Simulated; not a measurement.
**Lattice dynamics of ZnBr2 (model cell, started as rutile)**

Aim: the vibrations of ZnBr2 (model cell, started as rutile), their spectra, and whether the structure is stable.

Program: an electronic-structure code. Level of theory: DFT PBEsol, scalar-relativistic, plane waves, PAW. Results are calculated unless marked as measured.

The structure was built from a prototype and need not be the compound's stable phase.

**1. The structure**

The structure is tetragonal, space group P4_2/mnm (No. 136). The conventional cell has a = 6.291 Å, b = 6.291 Å, c = 4.058 Å, α = 90.00°, β = 90.00°, γ = 90.00°. Nearest to Zn lie 6 Br at 2.67 to 2.71 Å. Br has 3 Zn at 2.67 to 2.71 Å nearest. Farther neighbours and most contacts between anions are not listed.

Structure file:

```cif
data_structure
_symmetry_space_group_name_H-M 'P4_2/mnm'
_symmetry_Int_Tables_number 136
_cell_length_a 6.2910
_cell_length_b 6.2910
_cell_length_c 4.0577
_cell_angle_alpha 90.000
_cell_angle_beta 90.000
_cell_angle_gamma 90.000
_cell_volume 160.59
loop_
_atom_site_label
_atom_site_type_symbol
_atom_site_symmetry_multiplicity
_atom_site_Wyckoff_symbol
_atom_site_fract_x
_atom_site_fract_y
_atom_site_fract_z
_atom_site_occupancy
Zn1 Zn 2 a 0.00000 0.00000 0.00000 1
Br1 Br 4 f 0.30500 0.30500 0.00000 1
```

**2. Bringing the structure to rest**

Harmonic phonons are second derivatives at a point where the forces vanish, and they are wanted at zero stress, so atoms and cell are relaxed first.

Contents of input.yaml:

```yaml
crystal:
  lattice:
    - [6.291, 0.0, 0.0]
    - [0.0, 6.291, 0.0]
    - [0.0, 0.0, 4.0577]
  atoms:
    - { symbol: Zn, position: [0.0, 0.0, 0.0] }
    - { symbol: Zn, position: [0.5, 0.5, 0.5] }
    - { symbol: Br, position: [0.305, 0.305, 0.0] }
    - { symbol: Br, position: [0.695, 0.695, 0.0] }
    - { symbol: Br, position: [0.805, 0.195, 0.5] }
    - { symbol: Br, position: [0.195, 0.805, 0.5] }
kpoints:
  mp_grid: { grid: [4, 4, 6] }
hamiltonian:
  xc: pbesol
scf:
  occupations: { method: gaussian, width: 0.02 }
output:
  forces: true
  stress: true
  eigenvalues: true
  write_density: true
  write_potential: true
  elf: true
  volumetric_format: npy
relax:
  adjacent_minimum: "off"
  f_tol: 0.005
  max_steps: 80
  cell: { stress_tol: 0.05 }
```

On the command line:

```bash
$ dft run input.yaml --threads 8 --pin off --max-ram 14336MiB --backend cpu --events-out ev --progress --plain --runs-dir out
```

Numbers of over 12 decimals in the logs are rounded to 6 here.

The log of the run:

```text
Engine: dft, x86_64-unknown-linux-gnu
Pseudopotentials: kind: paw
Pseudopotential: Zn, paw, valence charge 12, recommended cutoff 420 eV (normal), Zn.paw
Pseudopotential: Br, paw, valence charge 7, recommended cutoff 420 eV (normal), Br.paw
Functional definition: PBEsol
  exchange = pbesol_x
  correlation = pbesol_c
Crystal: 6 atoms, lattice volume = 160.590 Å³
Basis set: ecut = 420 eV, 3129 PW (Γ), exchange–correlation on 90×90×60 points (8 copies of the dense FFT grid, shifted against one another)
Bands: 32, of which v1, the nominal top of the filled ones, is band 26 counted from 1 (25 counted from 0)
Symmetry: 16 space group operations
Space group: P42/mnm (ITA 136), of the structure as read, at distance tolerance 5.4e-5 Å
k-points: 24 of 96
Non-local potential: Zn, projectors of the file, l = 0: 2, l = 1: 2, l = 2: 3, l = 3: 1
Non-local potential: Br, projectors of the file, l = 0: 2, l = 1: 2, l = 2: 2
PAW form: soft (Blöchl's): semilocal exchange-correlation on the pseudo side does not see the compensation charge
PAW frozen core: Zn, regenerated for the run's functional, and the local potential with it (the file was generated under x = pbe(κ = 0.804, μ = 0.219515), c = pbe(β = 0.066725))
PAW frozen core: Br, regenerated for the run's functional, and the local potential with it (the file was generated under x = pbe(κ = 0.804, μ = 0.219515), c = pbe(β = 0.066725))
PAW one-centre angular grid: Zn, 590 points (default); XC on 64 Gauss nodes
PAW one-centre angular grid: Br, 110 points (default); XC on 64 Gauss nodes
Initial density: superposition of atomic densities (neutral atoms: chi_scale 0, normalization atom), corrected by the library's trained network
Initial wavefunctions: pseudopotential atomic-orbital guess
Functional: x = pbesol(κ = 0.804, μ = 0.123457), c = pbesol(β = 0.046)
SCF iter   1: F=—  HF=-17511.883725 eV  |F-HF|=—  |Δ(HF+E_count)|=         —  Δρ=2.81e-3  dr2=1.45e-2  ethr=1.77e-3  ⟨swp⟩=9.3  Hψ=3965  notcnv=0
preconditioner: auto → Resta (q_TF=auto, 2.261 Å⁻¹)  ε∞=4.8  [insulator: Δε(μ)=0.731 eV  Ē_g=10.787 eV  σ=0.020 eV  W_gap=1.00  n_scr=38 (ndim 8)  ℏωp=21.1 eV  f_vac=0.042  D(μ)=0.00/eV (n_scr^D=0)  ε∞_Penn≈4.8]
SCF iter   2: F=—  HF=-17511.881569 eV  |F-HF|=—  |Δ(HF+E_count)|=   2.16e-3  Δρ=1.26e-3  dr2=4.12e-3  ethr=2.79e-5  ⟨swp⟩=2.2  Hψ=1640  notcnv=0  defer=41
SCF iter   3: F=—  HF=-17511.881274 eV  |F-HF|=—  |Δ(HF+E_count)|=   2.95e-4  Δρ=9.89e-4  dr2=8.28e-4  ethr=7.93e-6  ⟨swp⟩=2.2  Hψ=1364  notcnv=0  defer=41
SCF iter   4: F=—  HF=-17511.880837 eV  |F-HF|=—  |Δ(HF+E_count)|=   4.36e-4  Δρ=2.04e-4  dr2=4.65e-5  ethr=1.59e-6  ⟨swp⟩=2.5  Hψ=1197  notcnv=0  defer=41
SCF iter   5: F=—  HF=-17511.880843 eV  |F-HF|=—  |Δ(HF+E_count)|=   5.61e-6  Δρ=5.88e-5  dr2=8.87e-6  ethr=8.95e-8  ⟨swp⟩=2.0  Hψ=1346  notcnv=0  defer=41
SCF iter   6: F=—  HF=-17511.880845 eV  |F-HF|=—  |Δ(HF+E_count)|=   1.80e-6  Δρ=1.53e-5  dr2=3.73e-7  ethr=1.71e-8  ⟨swp⟩=2.0  Hψ=1027  notcnv=0  defer=41
SCF iter   7: F=-17511.880845 eV  HF=-17511.880845 eV  |F-HF|=1.59e-8  |Δ(HF+E_count)|=   4.76e-7  Δρ=2.48e-6  dr2=1.38e-8  ethr=1.92e-10  ⟨swp⟩=14.0  Hψ=6428  notcnv=0
SCF 1 converged in 7 iterations: F = -17511.880845 eV  dr2 = 1.38e-8
  greatest PAW one-centre occupation: 0.989 electrons in one spin orbital (limit 2), on the Zn atom at site 0 (counted from 0), in its partial waves of l = 2
relax step   1: F+E_penalty+E_count = -17511.88084528 eV  Δ(F+E_penalty+E_count) = +0.000e0 eV  max|allowed force component| = 1.202e-1 eV/Å  Δτ_max = 0.0000 Å  P = -3.921 GPa  Ω = 160.590 Å³  (7 SCF iters, dr2 threshold 1.00e-7 eV, accepted)
Crystal: 6 atoms, lattice volume = 145.980 Å³
Basis set: ecut = 420 eV, 2849 PW (Γ), exchange–correlation on 90×90×60 points (8 copies of the dense FFT grid, shifted against one another)
Initial density: handed on by an earlier stage of this run
Initial wavefunctions: those handed on with the density
iter 1 solved again at ethr=7.76e-5 eV; its pass at ethr=3.10e-3 eV (dr2=4.04e-2 eV) is discarded
SCF iter   1: F=—  HF=-17512.133014 eV  |F-HF|=—  |Δ(HF+E_count)|=         —  Δρ=3.99e-3  dr2=4.03e-2  ethr=7.76e-5  ⟨swp⟩=1.8  Hψ=4711  notcnv=0
preconditioner: auto → Resta (q_TF=auto, 2.297 Å⁻¹)  ε∞=4.8  [insulator: Δε(μ)=1.160 eV  Ē_g=11.313 eV  σ=0.020 eV  W_gap=1.00  n_scr=38 (ndim 8)  ℏωp=22.2 eV  f_vac=0.022  D(μ)=0.00/eV (n_scr^D=0)  ε∞_Penn≈4.8]
SCF iter   2: F=—  HF=-17512.121125 eV  |F-HF|=—  |Δ(HF+E_count)|=   1.19e-2  Δρ=2.08e-3  dr2=7.70e-3  ethr=7.74e-5  ⟨swp⟩=2.9  Hψ=1515  notcnv=0
SCF iter   3: F=—  HF=-17512.118279 eV  |F-HF|=—  |Δ(HF+E_count)|=   2.85e-3  Δρ=1.02e-3  dr2=3.36e-3  ethr=1.48e-5  ⟨swp⟩=2.0  Hψ=1547  notcnv=0  defer=33
SCF iter   4: F=—  HF=-17512.117286 eV  |F-HF|=—  |Δ(HF+E_count)|=   9.93e-4  Δρ=3.99e-4  dr2=1.99e-4  ethr=6.47e-6  ⟨swp⟩=2.0  Hψ=1349  notcnv=0  defer=33
SCF iter   5: F=—  HF=-17512.117348 eV  |F-HF|=—  |Δ(HF+E_count)|=   6.12e-5  Δρ=5.63e-5  dr2=7.35e-6  ethr=3.83e-7  ⟨swp⟩=2.7  Hψ=1383  notcnv=0  defer=33
SCF iter   6: F=—  HF=-17512.117355 eV  |F-HF|=—  |Δ(HF+E_count)|=   7.46e-6  Δρ=2.56e-5  dr2=1.20e-6  ethr=1.41e-8  ⟨swp⟩=2.8  Hψ=1384  notcnv=0  defer=33
SCF iter   7: F=-17512.117357 eV  HF=-17512.117356 eV  |F-HF|=5.58e-8  |Δ(HF+E_count)|=   1.42e-6  Δρ=4.78e-6  dr2=4.31e-8  ethr=1.15e-9  ⟨swp⟩=15.2  Hψ=7151  notcnv=0
SCF 2 converged in 7 iterations: F = -17512.117357 eV  dr2 = 4.31e-8
  greatest PAW one-centre occupation: 0.989 electrons in one spin orbital (limit 2), on the Zn atom at site 1 (counted from 0), in its partial waves of l = 2
relax step   2: F+E_penalty+E_count = -17512.11735654 eV  Δ(F+E_penalty+E_count) = -2.365e-1 eV  max|allowed force component| = 5.416e-2 eV/Å  Δτ_max = 0.0058 Å  P = +0.019 GPa  Ω = 145.980 Å³  energy of the carried Pulay correction = +3.529e-3 eV  (7 SCF iters, dr2 threshold 6.00e-7 eV, accepted)
Crystal: 6 atoms, lattice volume = 145.769 Å³
Basis set: ecut = 420 eV, 2841 PW (Γ), exchange–correlation on 90×90×60 points (8 copies of the dense FFT grid, shifted against one another)
iter 1 solved again at ethr=3.51e-6 eV; its pass at ethr=3.10e-3 eV (dr2=1.83e-3 eV) is discarded
SCF iter   1: F=—  HF=-17512.136287 eV  |F-HF|=—  |Δ(HF+E_count)|=         —  Δρ=1.15e-3  dr2=1.72e-3  ethr=3.51e-6  ⟨swp⟩=3.0  Hψ=5511  notcnv=0
preconditioner: auto → Resta (q_TF=auto, 2.298 Å⁻¹)  ε∞=4.9  [insulator: Δε(μ)=1.393 eV  Ē_g=11.247 eV  σ=0.020 eV  W_gap=1.00  n_scr=38 (ndim 8)  ℏωp=22.2 eV  f_vac=0.029  D(μ)=0.00/eV (n_scr^D=0)  ε∞_Penn≈4.9]
SCF iter   2: F=—  HF=-17512.135963 eV  |F-HF|=—  |Δ(HF+E_count)|=   3.24e-4  Δρ=6.55e-4  dr2=5.59e-4  ethr=3.30e-6  ⟨swp⟩=1.2  Hψ=773  notcnv=0
SCF iter   3: F=—  HF=-17512.135864 eV  |F-HF|=—  |Δ(HF+E_count)|=   9.93e-5  Δρ=1.75e-4  dr2=2.84e-5  ethr=1.07e-6  ⟨swp⟩=2.0  Hψ=1286  notcnv=0
SCF iter   4: F=—  HF=-17512.135844 eV  |F-HF|=—  |Δ(HF+E_count)|=   1.96e-5  Δρ=5.38e-5  dr2=4.12e-6  ethr=5.46e-8  ⟨swp⟩=2.9  Hψ=1570  notcnv=0
SCF iter   5: F=-17512.135845 eV  HF=-17512.135845 eV  |F-HF|=9.06e-8  |Δ(HF+E_count)|=   1.29e-6  Δρ=1.87e-5  dr2=4.66e-7  ethr=1.15e-9  ⟨swp⟩=14.2  Hψ=7959  notcnv=0
SCF 3 converged in 5 iterations: F = -17512.135845 eV  dr2 = 4.66e-7
relax step   3: F+E_penalty+E_count = -17512.13584539 eV  Δ(F+E_penalty+E_count) = -1.849e-2 eV  max|allowed force component| = 9.516e-2 eV/Å  Δτ_max = 0.0022 Å  P = +0.282 GPa  Ω = 145.769 Å³  energy of the carried Pulay correction = +3.583e-3 eV  (5 SCF iters, dr2 threshold 6.00e-7 eV, accepted)
[...]
relax step   4: F+E_penalty+E_count = -17512.15659749 eV  Δ(F+E_penalty+E_count) = -2.075e-2 eV  max|allowed force component| = 1.981e-2 eV/Å  Δτ_max = 0.0340 Å  P = +0.675 GPa  Ω = 147.334 Å³  energy of the carried Pulay correction = +3.188e-3 eV  (6 SCF iters, dr2 threshold 6.00e-7 eV, accepted)
[...]
relax step   5: F+E_penalty+E_count = -17512.16293722 eV  Δ(F+E_penalty+E_count) = -6.340e-3 eV  max|allowed force component| = 1.221e-2 eV/Å  Δτ_max = 0.0138 Å  P = +0.108 GPa  Ω = 149.910 Å³  energy of the carried Pulay correction = +2.547e-3 eV  (5 SCF iters, dr2 threshold 6.00e-7 eV, accepted)
[...]
relax step   6: F+E_penalty+E_count = -17512.16324497 eV  Δ(F+E_penalty+E_count) = -3.078e-4 eV  max|allowed force component| = 3.172e-3 eV/Å  Δτ_max = 0.0083 Å  P = +0.022 GPa  Ω = 150.837 Å³  energy of the carried Pulay correction = +2.319e-3 eV  (5 SCF iters, dr2 threshold 4.24e-8 eV, accepted)
Basis set: ecut = 420 eV, 2969 PW (Γ), exchange–correlation on 90×90×50 points (8 copies of the dense FFT grid, shifted against one another)
Initial wavefunctions: pseudopotential atomic-orbital guess (no wavefunctions were taken with the density)
iter 1 solved again at ethr=7.88e-7 eV; its pass at ethr=3.10e-3 eV (dr2=4.10e-4 eV) is discarded
SCF iter   1: F=—  HF=-17512.160098 eV  |F-HF|=—  |Δ(HF+E_count)|=         —  Δρ=2.20e-4  dr2=5.13e-6  ethr=7.88e-7  ⟨swp⟩=4.1  Hψ=6418  notcnv=0
preconditioner: auto → Resta (q_TF=auto, 2.285 Å⁻¹)  ε∞=4.8  [insulator: Δε(μ)=1.791 eV  Ē_g=11.168 eV  σ=0.020 eV  W_gap=1.00  n_scr=38 (ndim 8)  ℏωp=21.8 eV  f_vac=0.047  D(μ)=0.00/eV (n_scr^D=0)  ε∞_Penn≈4.8]
SCF iter   2: F=—  HF=-17512.160698 eV  |F-HF|=—  |Δ(HF+E_count)|=   6.00e-4  Δρ=1.44e-4  dr2=7.73e-6  ethr=9.87e-9  ⟨swp⟩=2.3  Hψ=1344  notcnv=0
SCF iter   3: F=—  HF=-17512.160865 eV  |F-HF|=—  |Δ(HF+E_count)|=   1.67e-4  Δρ=4.57e-5  dr2=2.63e-7  ethr=9.87e-9  ⟨swp⟩=2.0  Hψ=1182  notcnv=0
SCF iter   4: F=—  HF=-17512.160898 eV  |F-HF|=—  |Δ(HF+E_count)|=   3.32e-5  Δρ=3.16e-6  dr2=8.52e-9  ethr=5.05e-10  ⟨swp⟩=2.6  Hψ=1381  notcnv=0
SCF iter   5: F=—  HF=-17512.160898 eV  |F-HF|=—  |Δ(HF+E_count)|=   5.53e-8  Δρ=1.26e-6  dr2=1.68e-9  ethr=1.64e-11  ⟨swp⟩=2.8  Hψ=1416  notcnv=0
SCF iter   6: F=—  HF=-17512.160898 eV  |F-HF|=—  |Δ(HF+E_count)|=   1.15e-8  Δρ=3.13e-7  dr2=2.54e-10  ethr=3.23e-12  ⟨swp⟩=2.2  Hψ=1303  notcnv=0
SCF iter   7: F=-17512.160898 eV  HF=-17512.160898 eV  |F-HF|=2.91e-11  |Δ(HF+E_count)|=  6.15e-10  Δρ=9.79e-8  dr2=3.35e-11  ethr=1.00e-12  ⟨swp⟩=7.0  Hψ=4366  notcnv=0
SCF 7 converged in 7 iterations: F = -17512.160898 eV  dr2 = 3.35e-11
relax step   7: F+E_penalty+E_count = -17512.16089798 eV  Δ(F+E_penalty+E_count) = +2.347e-3 eV  max|allowed force component| = 3.550e-3 eV/Å  Δτ_max = 0.0000 Å  P = +0.023 GPa  Ω = 150.837 Å³  stress off target by 2.34e-2 GPa  SCF on the basis re-selected at this cell (its energy is not comparable with the rows above)  (7 SCF iters)
basis re-selected at this cell: Δ(F+E_penalty+E_count) = +2.347e-3 eV, ΔP = +0.001 GPa vs the last step (what re-selecting the basis moved, of the pressure what is left beyond the Pulay correction that the steps carried, after the strain that the cell walked since its last selection, with what the two solves' SCF thresholds leave and, on support functions, any second-order correction that the steps lacked; it is no measure of the basis error at this ecutwfc). The dense FFT grid was sized anew with the basis: this SCF ran on 45×45×25 points, the steps before it on 45×45×30, so part of this shift can come from that change (see relax.cell in the input reference). [rest of the remark cut]
SCF converged after 7 iterations
Free energy (F): -17512.160898 eV
Harris-Foulkes:  -17512.160898 eV  (|F-HF|=2.91e-11)
Internal energy: -17512.160898 eV  (E = F + TS)
E sigma→0 (E₀):  -17512.160898 eV
Fermi energy:    4.714738 eV
--- Per-component energies (eV) ---
  E_band       = -79.491268
  E_kinetic    = 795.114981
  E_local      = -5169.182528  (includes V_loc(G=0)·N_el)
  E_nonlocal   = 1521.120107
  E_hartree    = 2071.498970
  E_xc         = -1314.675667
  E_vxc        = -516.978178  (∫ρ·V_xc dr)
  E_paw        = -12401.316355  (= ΣΔE_a)
  E_vpaw       = -852.563080  (= ΣTr[D̂ρ^β])
  E_aug_tail   = -0.000793  (compensation charges beyond the density's cutoff)
  E_ewald      = -3016.683404
  E_core_change = 1.963791  (= ΣΔE_core)
  E_smearing   = -0.000000  (= −TS)
  E_closure    = 0.000000  (closes the sum)
  Σ components = -17512.160898   (vs F -17512.160898, Δ=0.00e0)
--- Forces (eV/Å), atoms counted from 1 ---
  atom   1  Zn     0.00000000    -0.00000000    -0.00000000
  atom   2  Zn    -0.00000000    -0.00000000    -0.00000000
  atom   3  Br    -0.00355009    -0.00355009     0.00000000
  atom   4  Br     0.00355009     0.00355009    -0.00000000
  atom   5  Br    -0.00355009     0.00355009     0.00000000
  atom   6  Br     0.00355009    -0.00355009    -0.00000000
  max |Σ_I F_I| component: 1.39e-17 eV/Å
--- Stress (GPa, compression-positive) ---
        0.023187      -0.000000       0.000000
        0.000000       0.023187       0.000000
        0.000000       0.000000       0.023444
  P = ⅓ Tr σ = 0.0233 GPa (0.233 kbar)
--- Band table (eV; the first three rows and the last of 24) ---
  k-point 0: bands = [... 22 lower, 3.4232, 3.4966, 3.4966, 3.8194, 5.6100, 8.3742, 9.3204, 9.3204, ... 2 higher]
  k-point 1: bands = [... 22 lower, 2.5178, 3.5143, 3.5143, 3.6731, 6.4798, 9.1028, 9.8457, 10.3013, ... 2 higher]
  k-point 2: bands = [... 22 lower, 1.8918, 3.2228, 3.2518, 3.2518, 6.8285, 8.5204, 10.6117, 10.9537, ... 2 higher]
  k-point 23: bands = [... 22 lower, 2.9648, 2.9648, 3.0053, 3.0053, 6.6957, 6.6957, 10.1443, 10.1443, ... 2 higher]
--- Relaxed structure (6 steps of the walk, 6 accepted, 1 SCFs on fresh bases) ---
  F+E_penalty+E_count = -17512.16089798 eV   max|allowed force component| = 3.550e-3 eV/Å   (the final SCF, on the basis selected at the relaxed cell)
  cell:  # Å, volume = 150.8367 Å³
    - [6.376622, 0, 0.0]
    - [0, 6.376622, 0.0]
    - [0.0, 0.0, 3.709588]
  atoms:
    - { symbol: Zn, position: [0, 0, 0.0] }
    - { symbol: Zn, position: [0.5, 0.5, 0.500000] }
    - { symbol: Br, position: [0.310401, 0.310401, 0.0] }
    - { symbol: Br, position: [0.689599, 0.689599, 0.0] }
    - { symbol: Br, position: [0.810401, 0.189599, 0.500000] }
    - { symbol: Br, position: [0.189599, 0.810401, 0.500000] }
```

Elapsed: 8.4 s, on 8 threads of Intel Xeon 6975P-C (Granite Rapids), shared host; peak memory 0.73 GiB; 50 s of CPU time.

Relaxation path:

```
step  energy less that of the first step (eV)  largest force component (eV/Å)  pressure (GPa)  volume (Å³)
   1                                   0.0000                          0.1202           -3.92       160.59
   2                                  -0.2365                          0.0542            0.02       145.98
   3                                  -0.2550                          0.0952            0.28       145.77
   4                                  -0.2758                          0.0198            0.68       147.33
   5                                  -0.2821                          0.0122            0.11       149.91
   6                                  -0.2824                          0.0032            0.02       150.84
  7*                                  -0.2801                          0.0036            0.02       150.84
```

Relaxation steps marked * repeat the geometry before them on a plane-wave basis chosen anew for their cell, so energy and pressure can jump there.

The run keeps the 16 symmetry operations that it works with, so distortions that break them were not tested.

```
conventional cell, symmetrised  before  after  change
                         a (Å)   6.291  6.377  +1.4 %
                         b (Å)   6.291  6.377  +1.4 %
                         c (Å)   4.058  3.710  -8.6 %
              volume (Å³/atom)   26.77  25.14  -6.1 %
```

The atoms that moved most (Å, as changes of fractional coordinates times the final cell):

```
atom      dx      dy     dz  length
 Br3   0.034   0.034  0.000   0.049
 Br5   0.034  -0.034  0.000   0.049
 Br6  -0.034   0.034  0.000   0.049
 Br4  -0.034  -0.034  0.000   0.049
```

The relaxed structure:

```cif
data_structure
_symmetry_space_group_name_H-M 'P 1'
_symmetry_Int_Tables_number 1
_cell_length_a 6.3766
_cell_length_b 6.3766
_cell_length_c 3.7096
_cell_angle_alpha 90.000
_cell_angle_beta 90.000
_cell_angle_gamma 90.000
_cell_volume 150.84
loop_
_atom_site_label
_atom_site_type_symbol
_atom_site_fract_x
_atom_site_fract_y
_atom_site_fract_z
_atom_site_occupancy
Zn1 Zn 0.00000 0.00000 0.00000 1
Zn2 Zn 0.50000 0.50000 0.50000 1
Br3 Br 0.31040 0.31040 0.00000 1
Br4 Br 0.68960 0.68960 0.00000 1
Br5 Br 0.81040 0.18960 0.50000 1
Br6 Br 0.18960 0.81040 0.50000 1
```

This step gave:

```yaml
pressure: 0.02327 GPa
gap_on_the_k_mesh: 1.791 eV
volume_per_atom: 25.14 Å³
direct_gap_on_mesh: 1.791 eV
```

ELF in the ab plane at fractional z = 0.000, with atoms of Zn and Br within 0.2 Å of it. It is the smooth field of the valence electrons, not physical close to the nuclei.

Ten even steps from '0' (0.00) to '9' (0.89), each cell a mean:
```
001100000012211110
111100000367763111
111100001699997411
111000003899889731
000000004895128961
000000004883018972
000000002686359972
000122111378899961
002577631136888630
027999974112443100
048996687310000000
048960169610000000
038950069720000000
026985699720000000
113799999510000111
111368887200001111
001123442000001110
001100000000001110
```
Columns run along a (6.4 Å), rows up along b (6.4 Å). Atoms in or near the plane, at fractional coordinates: Zn at (0.00, 0.00), Br at (0.31, 0.31), Br at (0.69, 0.69).

Valence density in the ab plane at fractional z = 0.000, with atoms of Zn and Br within 0.2 Å of it. It is the smooth field of the valence electrons, not physical close to the nuclei.

Ten steps, logarithmic in the rise over the least value, from '0' (0 e/Å³) to '9' (33 e/Å³), each cell a mean:
```
852000000000000137
421000000000000113
110000000011221111
000000000122332100
000000000123223200
000000000122123200
000000000123232100
000000000012222100
000001100001111000
000122211000000000
001233321000000000
001232232100000000
001231232100000000
001233332000000000
001122221000000000
211111110000000012
741000000000000125
972000000000000148
```
Columns run along a (6.4 Å), rows up along b (6.4 Å). Atoms in or near the plane, at fractional coordinates: Zn at (0.00, 0.00), Br at (0.31, 0.31), Br at (0.69, 0.69).

Electrostatic potential energy in the ab plane at fractional z = 0.000, with atoms of Zn and Br within 0.2 Å of it. With pseudopotentials it is smooth inside the atoms' cores, unlike the true potential.

Values in eV, 10 rows by 16 columns, each cell a mean:
```
-33 -23  -2   6   9  10  10  10  10  10   9   8   7   4 -13 -30
 -2   3   6   8   9  10  10  10   9   4  -8 -13  -4   4   4   0
  9   9   9   9   9  10  10   9   4 -25 -61 -65 -51  -7   6   8
 10  10  10  10  10   9   9   8   4 -23 -59 -63 -46  -5   8  10
 10  10  10   9   8   7   8   8   7   4  -4  -7   1   7  10  10
 10  10   8  -1 -20 -25 -10   4   7   8   9   9   9  10  10  10
 10   9   3 -33 -66 -67 -55  -7   7   9   9  10  10  10  10  10
  7   7   4 -18 -50 -54 -34   0   8  10  10  10   9   9   8   8
-11  -4   4   5   2   1   5   9  10  10  10  10   9   7   1  -9
-39 -28  -6   6   8   9  10  10  10  10  10   9   8   3 -18 -35
```
Columns run along a (6.4 Å; values clipped at the 3rd and 97th percentile), rows up along b (6.4 Å). Atoms in or near the plane, at fractional coordinates: Zn at (0.00, 0.00), Br at (0.31, 0.31), Br at (0.69, 0.69).

In this step the volume went from 26.77 to 25.14 Å³/atom.

(Part 1 of 3 ends here.)

[Logs are printed without paths, hosts, clocks, repeated set-up lines and the standing remarks that a program may print on its own settings, such as how far it seeks lower states.]

[Hosts, paths, dates, database ids (printed as entryN), source tags and the programs' standing remarks are cut or masked in the printed files.]
